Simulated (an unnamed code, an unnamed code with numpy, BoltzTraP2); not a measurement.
# Carriers in Ga2SbP (invented, CuAu-ordered zincblende type), part 2 of 3

Wanted: the gap, valleys, effective masses and constant-relaxation-time transport of Ga2SbP (invented, CuAu-ordered zincblende type).

unnamed code; DFT PBEsol, scalar-relativistic, plane waves, PAW.

So far, gap on the ground-state mesh (eV): step 2 (a first look on a coarse mesh) 0.524; step 3 (rough relaxation) 0.103; step 4 (relaxing the structure) 0.0977; step 5 (tight relaxation) 0.0988. The relaxed cell has a = 4.075, c = 5.795 Å (conventional setting).

## (6) Bands over the whole zone

A mesh of 14×14×10 points at fixed density shows where the extrema lie and feeds the interpolation.

File input.yaml:

```yaml
crystal:
  lattice:
    - [4.0754586524, 0.0, 0.0]
    - [0.0, 4.0754586524, 0.0]
    - [0.0, 0.0, 5.7945981368]
  atoms:
    - { symbol: P, position: [0.0, 0.0, 0.0] }
    - { symbol: Sb, position: [0.5, 0.5, 0.5] }
    - { symbol: Ga, position: [0.0, 0.5, 0.2234669371] }
    - { symbol: Ga, position: [0.5, 0.0, 0.7765330629] }
kpoints:
  mp_grid: { grid: [10, 10, 6] }
  band_path:
    path:
      - [[0.0, 0.0, 0.0], [0.0, 0.5, 0.0], [0.5, 0.5, 0.0], [0.0, 0.0, 0.0], [0.0, 0.0, 0.5], [0.0, 0.5, 0.5], [0.5, 0.5, 0.5], [0.0, 0.0, 0.5]]
      - [[0.0, 0.5, 0.0], [0.0, 0.5, 0.5]]
      - [[0.5, 0.5, 0.0], [0.5, 0.5, 0.5]]
    npoints: 8
hamiltonian:
  xc: pbesol
scf:
  occupations: { method: gaussian, width: 0.01 }
  n_extra_bands: 10
output:
  eigenvalues: true
  boltztrap: { nscf_kmesh: [14, 14, 10] }
checkpoint:
  read: start.run
  write: ck
  compress: false
  write_wavefunctions: false
  write_every: 100000
```

Run with:

```bash
$ dft run input.yaml --threads 2 --pin off --max-ram 5120MiB --backend cpu --events-out ev --progress --plain --runs-dir out
```

Numbers of over 12 decimals in the logs are rounded to 6 here.

The program printed:

```text
Warning: checkpoint.read: basis.xc_grid differs: saved 2, current 1 (points along each axis for each point of the dense box; where the key is left out runs that use forces, runs that use the stress, dielectric runs by a finite field, finite-displacement phonons, runs of phonons.displacement_patterns under a GGA or a meta-GGA, phonons by method: dfpt, dielectric runs by the response, runs on support functions, runs on [...]
[...]
Crystal: 4 atoms, lattice volume = 96.245 Å³
Basis set: ecut = 420 eV, 1891 PW (Γ)
Bands: 33, of which v1, the nominal top of the filled ones, is band 23 counted from 1 (22 counted from 0)
Symmetry: 8 space group operations
[...]
k-points: 84 of 600 (time reversal used)
[...]
SCF iter   3: F=-14635.307156 eV  HF=-14635.307156 eV  |F-HF|=5.24e-10  |Δ(HF+E_count)|=  9.09e-10  Δρ=6.66e-7  dr2=2.97e-10  ethr=2.59e-12  ⟨swp⟩=1.0  Hψ=6721  notcnv=0
SCF 1 converged in 3 iterations: F = -14635.307156 eV  dr2 = 2.97e-10
[...]
NSCF: frozen V_eff on 75 k-points
[...]
SCF converged after 3 iterations
Free energy (F): -14635.307156 eV
[...]
Internal energy: -14635.307156 eV  (E = F + TS)
E sigma→0 (E₀):  -14635.307156 eV
Fermi energy:    7.754984 eV
[...]
--- Band table (eV; the first three rows and the last of 84) ---
  k-point 0: bands = [... 19 lower, 4.6470, 7.4407, 7.7052, 7.7052, 7.8040, 8.5684, 9.3601, 10.7943, ... 6 higher]
  k-point 1: bands = [... 19 lower, 4.7329, 6.3043, 7.3827, 7.3827, 8.3287, 8.8974, 9.7473, 10.7587, ... 6 higher]
  k-point 2: bands = [... 19 lower, 4.9501, 4.9501, 6.8084, 6.8084, 8.4931, 9.3107, 10.1182, 11.0299, ... 6 higher]
  k-point 83: bands = [... 19 lower, 3.9854, 3.9854, 4.0967, 4.2034, 11.5697, 11.5697, 11.7226, 12.0666, ... 6 higher]
```

The job ended after 16 s (2 threads of Intel Xeon 6975P-C (Granite Rapids), shared host; peak memory 0.64 GiB; 33 s of CPU time).

This step gave:

```
gap on the ground-state mesh        : 0.09878 eV
direct gap on the ground-state mesh : 0.09878 eV
```

Electronic bands along the path, in eV, zero at the Fermi level of the run; v1 is the highest filled band, c1 the lowest empty one:

```tsv
point	v4	v3	v2	v1	c1	c2	c3	c4
Γ	-3.11	-0.31	-0.05	-0.05	0.05	0.81	1.60	3.04
halfway	-3.04	-2.76	-1.67	-0.28	0.99	2.32	3.36	3.50
X	-3.68	-3.56	-2.23	-0.73	1.52	2.97	4.37	4.48
halfway	-3.36	-3.31	-3.07	-2.30	1.86	2.04	2.48	3.00
M	-3.22	-2.92	-2.92	-2.58	0.69	0.98	0.98	1.38
halfway	-3.90	-3.34	-1.97	-1.84	1.34	2.53	3.73	4.30
Γ	-3.11	-0.31	-0.05	-0.05	0.05	0.81	1.60	3.04
halfway	-2.92	-2.13	-0.66	-0.66	0.66	1.42	2.24	3.03
Z	-2.65	-2.65	-1.24	-1.24	0.87	1.47	2.68	3.46
halfway	-2.44	-2.27	-1.82	-0.94	1.28	2.33	3.31	3.60
R	-2.19	-1.50	-1.37	-0.58	0.19	1.06	3.52	3.74
halfway	-3.87	-3.04	-2.23	-2.20	2.19	2.69	3.45	3.58
A	-3.77	-3.77	-3.66	-3.55	3.81	3.81	3.97	4.31
halfway	-3.84	-3.36	-1.67	-1.29	2.11	2.17	4.23	4.37
Z	-2.65	-2.65	-1.24	-1.24	0.87	1.47	2.68	3.46
jump to X	-3.68	-3.56	-2.23	-0.73	1.52	2.97	4.37	4.48
halfway	-2.62	-2.58	-2.21	-0.66	1.09	2.24	3.63	3.97
R	-2.19	-1.50	-1.37	-0.58	0.19	1.06	3.52	3.74
jump to M	-3.22	-2.92	-2.92	-2.58	0.69	0.98	0.98	1.38
halfway	-3.46	-3.39	-3.39	-3.14	1.98	2.05	2.05	2.24
A	-3.77	-3.77	-3.66	-3.55	3.81	3.81	3.97	4.31
```

On this path the gap is direct, 0.10 eV, with the valence top at Γ and the conduction bottom at Γ.

## (7) Curvature at the band edges

The curvature is taken from levels at small steps around each extremum, in 13 directions and at two step lengths.

input.yaml, the sections that differ from step 6:

```yaml
kpoints:
  mp_grid: { grid: [10, 10, 6] }
output:
  eigenvalues: true
  eigenstates:
    kpoints:
      - [0.0, 0.0, 0.0]
      - [0.005189035, 0.0, 0.0]
      - [0.0, 0.005189035, 0.0]
      - [0.0, 0.0, 0.007377911]
      - [0.003669202, 0.003669202, 0.0]
      - [0.003669202, -0.003669202, 0.0]
      - [0.003669202, 0.0, 0.005216971]
      - [0.003669202, 0.0, -0.005216971]
      [... 257 more points cut here ...]
# crystal, hamiltonian, scf, checkpoint: as in step 6
```

The program printed:

```text
[...]
Crystal: 4 atoms, lattice volume = 96.245 Å³
Basis set: ecut = 420 eV, 1891 PW (Γ)
Bands: 33, of which v1, the nominal top of the filled ones, is band 23 counted from 1 (22 counted from 0)
Symmetry: 8 space group operations
[...]
k-points: 84 of 600 (time reversal used)
[...]
SCF iter   3: F=-14635.307156 eV  HF=-14635.307156 eV  |F-HF|=5.24e-10  |Δ(HF+E_count)|=  9.09e-10  Δρ=6.66e-7  dr2=2.97e-10  ethr=2.59e-12  ⟨swp⟩=1.0  Hψ=6721  notcnv=0
SCF 1 converged in 3 iterations: F = -14635.307156 eV  dr2 = 2.97e-10
[...]
SCF converged after 3 iterations
Free energy (F): -14635.307156 eV
[...]
Internal energy: -14635.307156 eV  (E = F + TS)
E sigma→0 (E₀):  -14635.307156 eV
Fermi energy:    7.754984 eV
[...]
--- Band table (eV; the first three rows and the last of 84) ---
  k-point 0: bands = [... 19 lower, 4.6470, 7.4407, 7.7052, 7.7052, 7.8040, 8.5684, 9.3601, 10.7943, ... 6 higher]
  k-point 1: bands = [... 19 lower, 4.7329, 6.3043, 7.3827, 7.3827, 8.3287, 8.8974, 9.7473, 10.7587, ... 6 higher]
  k-point 2: bands = [... 19 lower, 4.9501, 4.9501, 6.8084, 6.8084, 8.4931, 9.3107, 10.1182, 11.0299, ... 6 higher]
  k-point 83: bands = [... 19 lower, 3.9854, 3.9854, 4.0967, 4.2034, 11.5697, 11.5697, 11.7226, 12.0666, ... 6 higher]
```

Elapsed: 18 s, on 2 threads; peak memory 0.71 GiB.

Numbers from this step:

```
gap                             : 0.0988 eV
least direct gap at the extrema : 0.0988 eV
```

Principal masses from central differences at 0.008 and 0.03 1/Å; none where several bands meet, where no mass tensor could be fitted or where the gap at the point is too small for a parabola. Band extrema:

```tsv
band	point	k1	k2	k3	valleys in the zone	degeneracy	E - E_VBM (eV)	direct gap there (eV)	m1 (m_e)	m2 (m_e)	m3 (m_e)	DOS mass of one valley (m_e)	conductivity mass (m_e)	non-parabolicity (1/eV)
conduction	Γ	0	0	0	1	1	0.0988	0.0988	-	-	-	-	-	-
conduction	R	0	-0.5	-0.5	2	1	0.2378	0.7682	0.119	0.154	0.229	0.161	0.156	1
conduction	M	-0.5	-0.5	0	1	1	0.7391	3.274	0.177	0.391	0.391	0.3	0.278	-
valence	Γ	0	0	0	1	2	0	0.0988	-	-	-	-	-	-
valence	R	0	-0.5	-0.5	2	1	-0.5304	0.7682	0.0756	1.12	2.81	0.619	0.207	1.1
```

Cartesian directions of the cell. Directional masses, by row:

```tsv
band	point	branch from the edge	offset from the edge (eV)	m along 100 (m_e)	m along 010 (m_e)	m along 001 (m_e)	m along 110 (m_e)	m along 101 (m_e)	m along 011 (m_e)	m along 111 (m_e)
conduction	R	1	0	0.119	0.229	0.155	0.156	0.134	0.185	0.156
conduction	M	1	0	0.39	0.39	0.176	0.39	0.243	0.243	0.279
valence	Γ	1	0	2.87	2.87	0.33	0.281	0.591	0.591	0.295
valence	R	1	0	0.0756	1.12	2.79	0.142	0.147	1.61	0.207
```

Band alignment, in eV, zero at the valence-band maximum:

```tsv
	energy (eV)
conduction Γ	0.10
conduction R	0.24
conduction M	0.74
valence Γ	0.00
valence Γ	0.00
valence R	-0.53
```

The refined gap is 0.099 eV, within a few meV of the value on the ground-state mesh. Spin–orbit coupling is left out, and with these heavy atoms it can move the edges and change the masses.

## (8) Transport from the interpolated bands

Boltzmann transport with one relaxation time: doping only moves the chemical potential, and τ drops out of the Seebeck and Hall coefficients.

This step: DFT PBEsol, scalar-relativistic, plane waves, PAW (unnamed code with numpy post-processing).

This step gave:

| Quantity | Value |
| --- | --- |
| hole density-of-states mass at 300 K | 0.821 m_e, all valleys |
| electron density-of-states mass at 300 K | 0.072 m_e, all valleys; rough where light |
| gap used | 0.0988 eV |

Rigid bands, constant relaxation time; rows that the mesh does not resolve are left out; y agrees with x. Transport, by row:

```tsv
T (K)	doping (cm^-3, + holes)	mu - E_VBM (eV)	S x (uV/K)	S z (uV/K)	sigma/tau x (1/(Ω m s))	sigma/tau z (1/(Ω m s))	kappa_e/tau x (W/(m K s))	kappa_e/tau z (W/(m K s))	S² sigma/tau x (W/(m K² s))	S² sigma/tau z (W/(m K² s))	R_H, B along z (cm³/C)	Lorenz number (1e-8 V²/K²)	conductivity mass (m_e)	minority/majority carriers	mean S with tau ~ 1/DOS (uV/K)
300	-1.00e21	0.7795	-36.3	-33.7	9.31e19	5.75e19	7.06e14	4.31e14	1.23e11	6.52e10	-0.00359	2.52	0.347	1.50e-15	4.8
300	-3.00e20	0.579	-38.6	-29.7	3.47e19	2.44e19	2.61e14	1.82e14	5.17e10	2.14e10	-0.0157	2.5	0.27	1.20e-11	3.6
300	-1.00e20	0.4296	-51	-41.8	1.47e19	1.21e19	1.06e14	8.69e13	3.83e10	2.11e10	-0.0556	2.41	0.204	1.10e-8	-8.5
300	1.00e18	0.0713	175.9	142.7	1.50e17	1.45e17	7.29e12	6.56e12	4.63e9	2.95e9	-3.99	15.9	-	0.13	-225.9
300	3.00e18	0.045	317.3	282.9	2.76e17	2.59e17	5.18e12	4.65e12	2.78e10	2.07e10	0.587	6.18	0.319	0.019	-150.2
300	1.00e19	0.0103	270.8	239.7	8.60e17	7.72e17	6.22e12	5.23e12	6.31e10	4.43e10	0.386	2.36	0.34	0.0016	102.1
300	1.00e20	-0.094	105.5	93.3	9.39e18	6.48e18	6.10e13	4.44e13	1.05e11	5.64e10	0.0241	2.2	0.335	2.80e-6	59.1
300	3.00e20	-0.1917	56.8	61	2.65e19	1.73e19	1.87e14	1.26e14	8.56e10	6.43e10	0.00538	2.37	0.361	2.10e-8	23.5
300	1.00e21	-0.3637	34.2	39.9	7.38e19	5.51e19	5.35e14	3.90e14	8.62e10	8.77e10	0.00158	2.4	0.417	8.30e-12	13.5
600	-1.00e21	0.7635	-69.3	-63	9.24e19	5.68e19	1.40e15	8.61e14	4.44e11	2.26e11	-0.00358	2.53	0.35	2.00e-8	3.3
600	-3.00e20	0.5609	-79	-66.2	3.42e19	2.38e19	5.40e14	3.71e14	2.13e11	1.04e11	-0.0157	2.62	0.275	3.40e-6	2.1
600	-1.00e20	0.4097	-102.3	-86.8	1.41e19	1.13e19	2.11e14	1.60e14	1.48e11	8.52e10	-0.0561	2.45	0.214	1.90e-4	-13.9
600	-3.00e19	0.2887	-144.6	-130.8	5.24e18	4.66e18	8.49e13	6.81e13	1.10e11	7.97e10	-0.209	2.62	0.168	0.0064	-16
600	-1.00e18	0.1442	-80.9	-101.6	1.21e18	1.10e18	8.28e13	6.24e13	7.93e9	1.13e10	-0.952	10.8	-	0.76	-88
600	-1.00e17	0.137	-57.1	-82.9	1.16e18	1.04e18	8.59e13	6.50e13	3.78e9	7.14e9	-0.936	11.8	-	0.97	-94
600	1.00e17	0.1354	-51.4	-78.3	1.15e18	1.03e18	8.65e13	6.56e13	3.04e9	6.31e9	-0.929	12	-	0.97	-95.3
600	1.00e18	0.1284	-24.5	-56.3	1.11e18	9.88e17	8.91e13	6.79e13	6.71e8	3.14e9	-0.886	12.8	-	0.76	-100.9
600	3.00e18	0.1138	38.6	-1.9	1.08e18	9.37e17	9.23e13	7.17e13	1.61e9	3520000	-0.726	13.8	-	0.46	-111.6
600	1.00e19	0.0747	194.4	152	1.32e18	1.05e18	8.29e13	6.84e13	4.98e10	2.43e10	-0.169	10.6	-	0.11	-122.3
600	3.00e19	0.0168	246.1	224.8	2.84e18	2.09e18	6.42e13	5.36e13	1.72e11	1.06e11	0.0523	3.91	0.331	0.015	-37.4
600	1.00e20	-0.0667	178.8	172.4	8.97e18	6.19e18	1.19e14	9.12e13	2.87e11	1.84e11	0.0208	2.27	0.351	9.20e-4	81.3
600	3.00e20	-0.1742	112.8	118.2	2.54e19	1.72e19	3.44e14	2.45e14	3.24e11	2.40e11	0.00556	2.29	0.373	3.90e-5	52.6
600	1.00e21	-0.3524	70.6	72.6	7.29e19	5.36e19	1.08e15	7.24e14	3.64e11	2.83e11	0.00152	2.41	0.424	3.70e-7	22.6
900	-1.00e21	0.74	-98.1	-88.9	9.05e19	5.55e19	2.02e15	1.25e15	8.72e11	4.39e11	-0.00357	2.49	0.357	7.40e-6	0.4
900	-3.00e20	0.5305	-121.8	-104.5	3.30e19	2.28e19	8.21e14	5.55e14	4.90e11	2.49e11	-0.0156	2.75	0.285	3.70e-4	-5.1
900	-1.00e20	0.375	-151.9	-131.3	1.34e19	1.04e19	3.62e14	2.57e14	3.08e11	1.79e11	-0.055	2.94	0.23	0.0081	-24.9
900	-3.00e19	0.2512	-163.6	-150	5.52e18	4.59e18	2.78e14	1.95e14	1.48e11	1.03e11	-0.161	5.34	-	0.12	-46.9
900	-1.00e19	0.1914	-109.2	-111.9	3.73e18	3.11e18	3.33e14	2.32e14	4.45e10	3.89e10	-0.221	9.45	-	0.46	-68.8
900	-3.00e18	0.168	-62.6	-75	3.36e18	2.77e18	3.60e14	2.54e14	1.32e10	1.56e10	-0.218	11.4	-	0.79	-76.6
900	-1.00e18	0.1613	-46.5	-61.7	3.29e18	2.70e18	3.67e14	2.59e14	7.13e9	1.03e10	-0.213	11.9	-	0.93	-78.7
900	-1.00e17	0.1583	-39	-55.4	3.26e18	2.67e18	3.70e14	2.62e14	4.97e9	8.20e9	-0.21	12.1	-	0.99	-79.6
900	1.00e17	0.1576	-37.3	-54	3.26e18	2.66e18	3.70e14	2.62e14	4.54e9	7.77e9	-0.209	12.1	-	0.99	-79.8
900	1.00e18	0.1546	-29.6	-47.5	3.24e18	2.64e18	3.72e14	2.64e14	2.83e9	5.95e9	-0.205	12.3	-	0.93	-80.6
900	3.00e18	0.1481	-12	-32.4	3.20e18	2.59e18	3.77e14	2.69e14	4.60e8	2.73e9	-0.196	12.6	-	0.79	-82.8
900	1.00e19	0.1262	50.2	23.2	3.18e18	2.52e18	3.82e14	2.79e14	8.01e9	1.35e9	-0.151	13.1	-	0.47	-87.1
900	3.00e19	0.0752	173.4	146.9	3.87e18	2.89e18	3.41e14	2.61e14	1.16e11	6.24e10	-0.0371	9.86	-	0.14	-78.4
900	1.00e20	-0.0223	216.9	210.2	8.84e18	6.19e18	2.79e14	2.11e14	4.16e11	2.74e11	0.0134	3.58	0.36	0.015	16.5
900	3.00e20	-0.1442	161.2	163.1	2.43e19	1.68e19	5.27e14	3.57e14	6.31e11	4.46e11	0.0054	2.4	0.388	0.0011	63.4
900	1.00e21	-0.3318	107.1	101.5	7.18e19	5.12e19	1.58e15	9.71e14	8.23e11	5.28e11	0.00143	2.36	0.434	2.90e-5	35.3
```

Mean of the diagonal. The Seebeck coefficient by p-type doping:

```tsv
p-type doping (cm^-3)	300 K (μV/K)	600 K (μV/K)	900 K (μV/K)
1.0e17	-	-60.4	-42.9
1.0e18	165	-35.1	-35.6
3.0e18	306	25.1	-18.8
1.0e19	260	180	41.2
3.0e19	-	239	165
1.0e20	102	177	215
3.0e20	58.2	115	162
1.0e21	36.1	71.3	105
```

The density of states has structure finer than the step of the table below, so its rows give means over 0.1 eV, whole bins alone (the curve runs from -1.5 to 1.58 eV). Peaks (eV: height): -1.00: 1.73, -0.68: 1.76.

Density of states against energy, zero at the valence-band maximum; means over each step:

```tsv
energy (eV)	density of states (states/eV/cell)
-1.4	1.70
-1.3	1.44
-1.2	1.39
-1.1	1.50
-1.0	1.67
-0.9	1.61
-0.8	1.56
-0.7	1.56
-0.6	1.40
-0.5	0.799
-0.4	0.594
-0.3	0.428
-0.2	0.267
-0.1	0.144
0.0	0.0340
0.1	9.5e-4
0.2	0.00560
0.3	0.0332
0.4	0.0698
0.5	0.121
0.6	0.205
0.7	0.350
0.8	0.616
0.9	0.919
1.0	1.10
1.1	1.33
1.2	1.51
1.3	1.65
1.4	1.80
1.5	1.92
```

The hot, lightly doped rows show conduction by both carriers. Its onset is set by the gap, which a semilocal level does not get right.

Settings: bands on 14×14×10 points, 1383 star functions (5 a point), sums on 81×81×55; no shift of the gap.

## (9) BoltzTraP2

BoltzTraP2 reads the same dense bands, as an independent check.

This step: DFT PBEsol, scalar-relativistic, plane waves, PAW; rigid bands, constant relaxation time (BoltzTraP2 26.3.1).

Run with:

```bash
$ btp2 -vv -n 2 interpolate -m 5 -e -0.1 -E 0.1 boltztrap.boltztrap
$ btp2 -vv -n 2 integrate interpolation.bt2 300:801:250
```

The program printed:

```text
[... loader messages cut ...]
INFO    │ successfully loaded a VASP calculation
INFO    │ Fermi energy: 0.284990
INFO    │ Number of independent second-order linear response tensors: 2
INFO    │ Nvalence (before BANDANA) = 46.0
INFO    │ BANDANA output
INFO    │ 19 0.130566 0.204469 True
INFO    │ 20 0.141143 0.273442 True
INFO    │ 21 0.150552 0.283163 True
INFO    │ 22 0.154471 0.283163 True
INFO    │ 23 0.286793 0.425178 True
INFO    │ 24 0.314884 0.425178 True
INFO    │ 25 0.320876 0.452008 True
INFO    │ 26 0.335531 0.457226 True
INFO    │ Nvalence (after BANDANA chops off low and high lying bands) = 8.0
INFO    │ there are 216 irreducible k points in the input
INFO    │ 1080 irreducible k points have been requested
INFO    │ 16 unique rotations
INFO    │ 17280 total k points in the sphere
INFO    │ 1311 irreducible k points have been generated
INFO    │ the interpolation took 0.12 s
INFO    │ about to save the results to <dir>
INFO    │ saving the results took 0.0485 s
INFO    │ successfully loaded a BT2 calculation
INFO    │ Fermi energy: 0.284990
INFO    │ sucessfully loaded interpolation.bt2
INFO    │ rebuilding the bands took 0.213 s
INFO    │ computing the DOS took 0.0934 s
INFO    │ smoothing the DOS took 0.000421 s
INFO    │ Temperatures: [300. 550. 800.]
INFO    │ Fermi level from DFT: 0.284990
INFO    │ Refined Fermi level: 0.285103
INFO    │ Intrinsic chemical potential for each T: [0.28683085 0.28804021 0.28874764]
INFO    │ Chemical potentials: [0.15358437 0.15405917 0.15453397 0.15500876 0.15548356 0.15595836
INFO    │  ...
INFO    │ computing the FD moments took 0.116 s
INFO    │ trace output file: interpolation.trace
INFO    │ conductivity/seebeck output file: interpolation.condtens
INFO    │ Hall coefficient output file: interpolation.halltens
INFO    │ JSON output file: interpolation.btj
```

Elapsed: 3.1 s, on 2 threads; peak memory 0.71 GiB; 3.3 s of CPU time.

(Continued in part 3 of 3.)

[Launcher and loader lines and one remark on files are left out of these logs.]

[Logs are printed without paths, hosts, clocks, repeated set-up lines and the standing remarks that a program may print on its own settings, such as how far it seeks lower states.]

[Hosts, paths, dates, database ids (printed as entryN), source tags and the programs' standing remarks are cut or masked in the printed files.]
